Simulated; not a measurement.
### Simulated STM of Al(533)

The cell holds 11 atoms: 11 Al. Its edges and angles: a = 2.864 Å, b = 9.498 Å, c = 23.176 Å, α = 90.0°, β = 90.0°, γ = 98.7°. Vacuum lies along c.

```yaml
method: plane-wave DFT, LDA, built-in PAW; Tersoff-Hamann images (and 3 further levels or steps)
program: unnamed code
settings_of_one_run: cutoff 420 eV, 22×8×1 k-mesh, Fermi-Dirac occupations, smearing width 0.05 eV, surface Al(533), biases (-0.1, -0.5, -1, 0.1, 0.5, 1) V, heights (3, 4.5) Å
cost: 6 runs, 28 min in all on 2 threads of Arm Neoverse N1, shared host (the runs of this entry)
notes: The program’s warnings: xc potential rough in thin density. Windows of 0.1 eV or less hold few states of the mesh, so their images are sensitive to sampling. The in-plane cell was held at the value typed in, not relaxed.
work_function: 4.30 eV
filled_states_sample_bias_minus_0p1_v_setpoint_the_mean_density_at_3_a: corrugation 1.4 Å, highest over Al
filled_states_sample_bias_minus_0p1_v_setpoint_the_mean_density_at_4p5_a: corrugation 1.2 Å, highest over Al
filled_states_sample_bias_minus_0p5_v_setpoint_the_mean_density_at_3_a: corrugation 1.6 Å, highest over Al
filled_states_sample_bias_minus_0p5_v_setpoint_the_mean_density_at_4p5_a: corrugation 1.3 Å, highest over Al
filled_states_sample_bias_minus_1_v_setpoint_the_mean_density_at_3_a: corrugation 1.6 Å, highest over Al
filled_states_sample_bias_minus_1_v_setpoint_the_mean_density_at_4p5_a: corrugation 1.4 Å, highest over Al
empty_states_sample_bias_plus_0p1_v_setpoint_the_mean_density_at_3_a: corrugation 1.7 Å, highest over Al
empty_states_sample_bias_plus_0p1_v_setpoint_the_mean_density_at_4p5_a: corrugation 1.4 Å, highest over Al
empty_states_sample_bias_plus_0p5_v_setpoint_the_mean_density_at_3_a: corrugation 1.5 Å, highest over Al
empty_states_sample_bias_plus_0p5_v_setpoint_the_mean_density_at_4p5_a: corrugation 1.3 Å, highest over Al
empty_states_sample_bias_plus_1_v_setpoint_the_mean_density_at_3_a: corrugation 1.2 Å, highest over Al
empty_states_sample_bias_plus_1_v_setpoint_the_mean_density_at_4p5_a: corrugation 0.85 Å, highest over Al
```

The bright spots lie over Al in the filled states and over Al in the empty states, with corrugations from 0.85 to 1.7 Å. Between 3 and 5 Å the density falls as exp(−2κz) with κ from 1.04 to 1.24 Å⁻¹, so the current drops by a factor of 8.0 to 12 per ångström.

[Logs are printed without paths, hosts, clocks, repeated set-up lines and the standing remarks that a program may print on its own settings, such as how far it seeks lower states.]

[Hosts, paths, dates, database ids (printed as entryN), source tags and the programs' standing remarks are cut or masked in the printed files.]
